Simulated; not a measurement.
Records of electronic-structure calculations.

Simulated STM of Ni(100)-c(2x2)-Te, hollow site. The cell holds 9 atoms: 8 Ni and 1 Te. Its edges and angles: a = 3.520 Å, b = 3.520 Å, c = 24.290 Å, α = 90.0°, β = 90.0°, γ = 90.0°. Vacuum lies along c. The calculation used plane-wave DFT, PBE-D3(BJ), built-in PAW; Tersoff-Hamann images (and 3 further levels or steps), with cutoff 420 eV, 18×18×1 k-mesh, Fermi-Dirac occupations, smearing width 0.05 eV, collinear spin, surface Ni(100)-c(2x2)-Te, hollow site, biases (-0.3, -1, -2, 0.3, 1, 2) V, heights (3, 5) Å, starting moments 0.7 0.7 0.7 0.7 0.7 0.7 0.7 0.7 0 μB in one of its runs. The work function is 4.10 eV and the filled states, sample bias -0.3 V, setpoint the mean density at 3 Å are corrugation 0.31 Å, highest over Te. The filled states, sample bias -0.3 V, setpoint the mean density at 5 Å are corrugation 0.067 Å, highest over Te. The filled states, sample bias -1 V, setpoint the mean density at 3 Å are corrugation 0.35 Å, highest over Te and the filled states, sample bias -1 V, setpoint the mean density at 5 Å are corrugation 0.078 Å, highest over Te. The filled states, sample bias -2 V, setpoint the mean density at 3 Å are corrugation 0.46 Å, highest over Te, the filled states, sample bias -2 V, setpoint the mean density at 5 Å are corrugation 0.11 Å, highest over Te and the empty states, sample bias +0.3 V, setpoint the mean density at 3 Å are corrugation 0.23 Å, highest over Te. The empty states, sample bias +0.3 V, setpoint the mean density at 5 Å are corrugation 0.038 Å, highest over Te and the empty states, sample bias +1 V, setpoint the mean density at 3 Å are corrugation 0.30 Å, highest over Te. The empty states, sample bias +1 V, setpoint the mean density at 5 Å are corrugation 0.067 Å, highest over Te and the empty states, sample bias +2 V, setpoint the mean density at 3 Å are corrugation 0.33 Å, highest over Te. The empty states, sample bias +2 V, setpoint the mean density at 5 Å are corrugation 0.073 Å, highest over Te. It took 6 runs, 13 min in all on 4 threads of Arm Neoverse V2, shared host (the runs of this entry). The bright spots lie over Te in the filled states and over Te in the empty states, with corrugations from 0.038 to 0.46 Å. Between 3 and 5 Å the density falls as exp(−2κz) with κ from 0.97 to 1.21 Å⁻¹, so the current drops by a factor of 6.9 to 11 per ångström. The run is spin-polarised, with a total moment of 4.67 μB a cell (absolute 5.32). The program's warnings: published levels not confirmed and xc potential rough in thin density. The in-plane cell was held at the value typed in, not relaxed. Spin-orbit coupling is left out, which matters for the bands of elements this heavy.

[Hosts, paths, dates, database ids (printed as entryN), source tags and the programs' standing remarks are cut or masked in the printed files.]
